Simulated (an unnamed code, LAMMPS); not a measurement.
# Liquid hydrogen fluoride at 293 K (116 atoms) in motion, part 2 of 2

Wanted: a short trajectory of liquid hydrogen fluoride at 293 K (116 atoms) with its pair distributions.

unnamed code; Kohn-Sham DFT, PBE, PAW (set soft_2), plane waves.

The cell: 58 F and 58 H. The starting topology of bonds comes from the classical model. Sampling is at Γ alone, for a cell whose shortest periodic width is 12 Å.

So far, density (g/cm³): step 5 (distances and neighbours late in the run) 1.01.

## 6. Single point at the last frame

The last frame is solved once more, with the analyses that the dynamics left out.

input.yaml reads:

```yaml
crystal:
  lattice:
    - [12.40002, 0.0, 0.0]
    - [0.0, 12.40002, 0.0]
    - [0.0, 0.0, 12.40002]
  atoms:
    - { symbol: F, position: [0.18901, 0.38018, 0.99107] }
    - { symbol: H, position: [0.14117, 0.34788, 0.0407] }
    - { symbol: F, position: [0.0659, 0.87492, 0.69389] }
    - { symbol: H, position: [0.07817, 0.80407, 0.72035] }
    - { symbol: F, position: [0.05842, 0.37506, 0.36956] }
    - { symbol: H, position: [0.07831, 0.31114, 0.33099] }
    - { symbol: F, position: [0.19189, 0.07542, 0.96388] }
    - { symbol: H, position: [0.25049, 0.12068, 0.95469] }
    - { symbol: F, position: [0.94151, 0.61259, 0.95819] }
    - { symbol: H, position: [0.90798, 0.56196, 0.91279] }
    - { symbol: F, position: [0.53997, 0.68047, 0.51528] }
    - { symbol: H, position: [0.56343, 0.69727, 0.58773] }
    - { symbol: F, position: [0.69267, 0.22558, 0.14685] }
    - { symbol: H, position: [0.74895, 0.18481, 0.18221] }
    - { symbol: F, position: [0.05612, 0.74467, 0.46166] }
    - { symbol: H, position: [0.03324, 0.74457, 0.38856] }
    - { symbol: F, position: [0.2084, 0.86997, 0.51653] }
    - { symbol: H, position: [0.25612, 0.85752, 0.57419] }
    - { symbol: F, position: [0.25624, 0.6576, 0.66161] }
    - { symbol: H, position: [0.29259, 0.59876, 0.62271] }
    - { symbol: F, position: [0.7159, 0.49648, 0.53409] }
    - { symbol: H, position: [0.77658, 0.48262, 0.48069] }
    - { symbol: F, position: [0.46435, 0.34296, 0.82388] }
    - { symbol: H, position: [0.46867, 0.28231, 0.77195] }
    - { symbol: F, position: [0.99419, 0.76518, 0.2729] }
    - { symbol: H, position: [0.00515, 0.84406, 0.27845] }
    - { symbol: F, position: [0.4131, 0.47326, 0.23777] }
    - { symbol: H, position: [0.35023, 0.49417, 0.1997] }
    - { symbol: F, position: [0.16959, 0.19124, 0.34096] }
    - { symbol: H, position: [0.21297, 0.12843, 0.34362] }
    - { symbol: F, position: [0.35146, 0.81457, 0.05378] }
    - { symbol: H, position: [0.30376, 0.82772, 0.9916] }
    - { symbol: F, position: [0.31286, 0.28183, 0.55956] }
    - { symbol: H, position: [0.33393, 0.30045, 0.48425] }
    - { symbol: F, position: [0.74441, 0.09152, 0.67896] }
    - { symbol: H, position: [0.79961, 0.13572, 0.69692] }
    - { symbol: F, position: [0.33825, 0.22802, 0.99504] }
    - { symbol: H, position: [0.40668, 0.1979, 0.01089] }
    - { symbol: F, position: [0.58599, 0.69829, 0.72519] }
    - { symbol: H, position: [0.55626, 0.62814, 0.73672] }
    - { symbol: F, position: [0.0177, 0.96364, 0.27626] }
    - { symbol: H, position: [0.07121, 0.00219, 0.24098] }
    - { symbol: F, position: [0.71542, 0.93802, 0.23798] }
    - { symbol: H, position: [0.6734, 0.88241, 0.2707] }
    - { symbol: F, position: [0.5474, 0.02443, 0.8847] }
    - { symbol: H, position: [0.60434, 0.02441, 0.93317] }
    - { symbol: F, position: [0.53278, 0.19096, 0.01917] }
    - { symbol: H, position: [0.58862, 0.21004, 0.06826] }
    - { symbol: F, position: [0.87089, 0.38668, 0.14572] }
    - { symbol: H, position: [0.82302, 0.38878, 0.088] }
    - { symbol: F, position: [0.48217, 0.17955, 0.71154] }
    - { symbol: H, position: [0.43887, 0.14863, 0.64801] }
    - { symbol: F, position: [0.68367, 0.79911, 0.92137] }
    - { symbol: H, position: [0.61072, 0.78588, 0.93707] }
    - { symbol: F, position: [0.52806, 0.41563, 0.56008] }
    - { symbol: H, position: [0.59468, 0.44583, 0.54114] }
    - { symbol: F, position: [0.70287, 0.02879, 0.03561] }
    - { symbol: H, position: [0.72839, 0.99286, 0.09866] }
    - { symbol: F, position: [0.8062, 0.04972, 0.4441] }
    - { symbol: H, position: [0.84747, 0.99698, 0.48126] }
    - { symbol: F, position: [0.61821, 0.76019, 0.33813] }
    - { symbol: H, position: [0.60973, 0.72753, 0.40971] }
    - { symbol: F, position: [0.05368, 0.28713, 0.093] }
    - { symbol: H, position: [0.98151, 0.31609, 0.11546] }
    - { symbol: F, position: [0.26481, 0.01924, 0.38145] }
    - { symbol: H, position: [0.24216, 0.97119, 0.44015] }
    - { symbol: F, position: [0.10394, 0.23527, 0.54897] }
    - { symbol: H, position: [0.1814, 0.24712, 0.55436] }
    - { symbol: F, position: [0.38623, 0.31269, 0.37239] }
    - { symbol: H, position: [0.37856, 0.36815, 0.31704] }
    - { symbol: F, position: [0.21913, 0.81003, 0.90772] }
    - { symbol: H, position: [0.14556, 0.81541, 0.9376] }
    - { symbol: F, position: [0.03262, 0.87646, 0.98601] }
    - { symbol: H, position: [0.972, 0.88703, 0.93617] }
    - { symbol: F, position: [0.9504, 0.22111, 0.69218] }
    - { symbol: H, position: [0.00994, 0.21371, 0.64873] }
    - { symbol: F, position: [0.72017, 0.42348, 0.98738] }
    - { symbol: H, position: [0.65549, 0.46122, 0.98411] }
    [... 32 atom lines left out ...]
    - { symbol: F, position: [0.8711, 0.50006, 0.79521] }
    - { symbol: H, position: [0.91263, 0.51985, 0.73351] }
    - { symbol: F, position: [0.92185, 0.59832, 0.57221] }
    - { symbol: H, position: [0.97547, 0.64737, 0.54405] }
    - { symbol: F, position: [0.50701, 0.95074, 0.71314] }
    - { symbol: H, position: [0.50724, 0.96648, 0.78584] }
kpoints:
  mp_grid: { grid: [1, 1, 1] }
hamiltonian:
  xc: pbe
scf:
  occupations: { method: gaussian, width: 0.05 }
output:
  forces: true
  stress: true
  populations: true
  dos:
    method: { smearing: { sigma: 0.15 } }
    de: 0.1
    projected: { site_lists: { F: [F], H: [H] } }
  eigenvalues: true
  write_density: true
  write_potential: true
  volumetric_format: npy
```

Run with:

```
dft run input.yaml --threads 4 --pin off --max-ram 8192MiB --backend cpu --events-out ev --progress --plain --runs-dir out
```

Wall time 25 s (4 threads of Arm Neoverse V2, shared host); peak memory 2.2 GiB.

The program notes that the exchange-correlation potential is rough where the density is thin.

Numbers from this run:

* free energy: -47820.9222 eV
* free energy per atom: -412.2493 eV/atom
* SCF cycles: 9
* pressure: 0.08532 GPa
* r.m.s. force component: 0.5809 eV/Å
* longest force: 2.345 eV/Å
* Fermi energy: -2.517 eV
* gap (highest filled to lowest empty level): 6.787 eV
* spilling of the projection: 0.006975

Length of the force by element:

```csv
element,coordination,atoms,mean length of the force (eV/Å),spread,least,most
F,all,58,0.888,0.547,0.0588,2.30
H,all,58,0.830,0.498,0.125,2.35
```

Löwdin charges by element (they lack the spilled electrons, 0.028 e an atom on average):

```csv
element,coordination,atoms,mean charge (e),spread,least,most
F,all,58,-0.437,0.0208,-0.483,-0.393
H,all,58,0.493,0.0139,0.469,0.534
```

States in the cell by windows of 1 eV, zero at the Fermi level; the larger projections on atomic orbitals stand beside the total:

```csv
from (eV),to (eV),total,F p,H s
-14,-11,0.0,0.0,0.0
-11,-10,2.2,1.7,0.4
-10,-9,26.3,19.8,4.7
-9,-8,36.0,28.1,5.0
-8,-7,38.6,31.9,3.4
-7,-6,12.9,11.0,0.8
-6,-5,27.2,27.0,0.1
-5,-4,154.2,153.2,0.3
-4,-3,50.6,50.3,0.1
-3,3,0.0,0.0,0.0
3,4,2.0,0.1,1.3
4,5,11.9,0.8,7.3
```

Between -26 and -14 eV lie 116 more states.

The levels nearest the highest filled one (over half full), pooled over k-points and spins:

```csv
level less the highest filled one (eV),occupation
-0.256,2
-0.228,2
-0.162,2
-0.149,2
-0.0874,2
0,2
6.79,0
7.76,0
7.85,0
7.92,0
7.98,0
8.10,0
```

Valence density in the ab plane at fractional z = 0.544, with atoms of F and H within 0.2 Å of it. It is the smooth field of the valence electrons, not physical close to the nuclei.

Ten steps, logarithmic in the rise over the least value, from '0' (0.00 × 1e0 e/Å³) to '9' (9.59 × 1e0 e/Å³), each cell a mean:
```
73100001100000000000111000000013799
42000234421000000000000000000002466
10001478752000000000000000000000111
00001368752100000000000000000000000
00000134321000000000000000000000000
11110000000000000122110000000000000
11110000000000001466521000000000001
21100000000000002588631000000011233
31000000000000001356420000000135765
20000000012332000122100011100147875
10000000025875310000001245421125653
00000000137997521111112589841001211
00000000025775422455433589741000000
00000000001221114798652244320000000
00000000001100013688521000000000000
00000000124431001243210000000000000
01344321258974100000000000000000000
03698653358974100000000000000000000
13799753234532000000000000000000000
01455321001111110000000000000000000
00111000000024653111222100000000000
00000000000148996423676310000000000
21000000000147986434787410011101233
63000000000013443212454200001113688
```
Columns run along a (12.4 Å), rows up along b (12.4 Å). Atoms in or near the plane, at fractional coordinates: F at (0.72, 0.50), F at (0.31, 0.28), F at (0.53, 0.42), H at (0.59, 0.45), F at (0.10, 0.24), H at (0.18, 0.25), F at (0.33, 0.52), H at (0.41, 0.49), F at (0.41, 0.08), F at (0.96, 0.98), H at (0.98, 0.65).

Electrostatic potential energy in the ab plane at fractional z = 0.544, with atoms of F and H within 0.2 Å of it. With pseudopotentials it is smooth inside the atoms' cores, unlike the true potential.

Ten even steps from '0' (-42 eV) to '9' (4 eV), each cell a mean:
```
39999999999999999999999999999998300
89999998899999999999999999999999865
99999931268999999999999999999999999
99999941258999999999999999999999999
99999998889999999999999999999999999
99999999999999999999999999999999999
99999999999999999854689999999999999
79999999999999999610389999999999975
58999999999999999965899999999996420
89999999999999999999999999999983017
99999999996226899999999987899997579
99999999992001368999999600289999999
99999999997445368866447710389999999
99999999999999898300027988999999999
99999999999999999412689999999999999
99999999998899999999999999999999999
99988988961038999999999999999999999
99511325860038999999999999999999999
99300246898799999999999999999999999
99866899999999999999999999999999999
99999999999998678999999999999999999
99999999999982004688535899999999999
99999999999994112378202799999999999
69999999999999888889778999999999511
```
Columns run along a (12.4 Å; values clipped at the 3rd and 97th percentile), rows up along b (12.4 Å). Atoms in or near the plane, at fractional coordinates: F at (0.72, 0.50), F at (0.31, 0.28), F at (0.53, 0.42), H at (0.59, 0.45), F at (0.10, 0.24), H at (0.18, 0.25), F at (0.33, 0.52), H at (0.41, 0.49), F at (0.41, 0.08), F at (0.96, 0.98), H at (0.98, 0.65).

Mean Löwdin charges: F -0.44, H +0.49 e (they miss 0.70 % of the electrons, so they add up to more than the cell's charge). The largest share in the top eV of filled states is F p (100 % of the projected weight), and in the lowest eV of empty states H s (79 % of the projected weight).

The surroundings of H36, which bears the longest force, nearest first, numbered as they follow in the input and with coordinates relative to it.

```csv
atom,x,y,z,distance (Å),Löwdin charge (e),Fx,Fy,Fz (eV/Å)
H36,0.00,0.00,0.00,0.00,0.53,1.83,1.44,0.30
F35,-0.68,-0.55,-0.22,0.90,-0.45,-1.78,-1.41,-0.40
F75,1.87,1.06,-0.06,2.15,-0.48,-1.57,-0.01,1.16
H86,-2.03,-0.77,-1.48,2.63,0.51,0.42,0.11,0.09
H76,2.61,0.97,-0.60,2.85,0.51,1.39,-0.01,-1.19
H60,0.59,-1.72,-2.67,3.23,0.50,0.49,0.27,0.07
F59,0.08,-1.07,-3.13,3.31,-0.44,-0.44,0.12,-0.37
F93,2.03,-1.90,-1.86,3.34,-0.44,0.22,-0.05,0.45
H94,2.41,-2.25,-1.05,3.46,0.50,-0.13,-0.31,-0.46
F85,-2.44,-0.91,-2.33,3.49,-0.39,-0.17,-0.15,-0.05
```

## 7. What came out

| Quantity | Value |
| --- | --- |
| mean temperature, second half | 345.4 K |
| temperature swing, second half | 20.61 K |
| free energy per atom | -412.2493 eV/atom |
| pressure | 0.08532 GPa |
| r.m.s. force component | 0.5809 eV/Å |
| gap (highest filled to lowest empty level) | 6.787 eV |
| wall time of the 3 DFT runs | 32 min |

In words: Over the second half of 120 fs the temperature averages 345 K with swings of 21 K r.m.s. The mean temperature of 345 K lies well off the 293 K of the input, so the thermostat hasn't yet brought the run to equilibrium. The run spans 0.12 ps, too short for its means to be equilibrium values. The highest filled and lowest empty levels differ by 6.79 eV (at Γ alone); a semilocal functional tends to put such gaps too low. In a disordered cell it changes from sample to sample and from frame to frame.

**Limits.** The pressure of a single frame lacks the kinetic term, about 0.29 GPa here.

[Logs are printed without paths, hosts, clocks, repeated set-up lines and the standing remarks that a program may print on its own settings, such as how far it seeks lower states.]

[Hosts, paths, dates, database ids (printed as entryN), source tags and the programs' standing remarks are cut or masked in the printed files.]
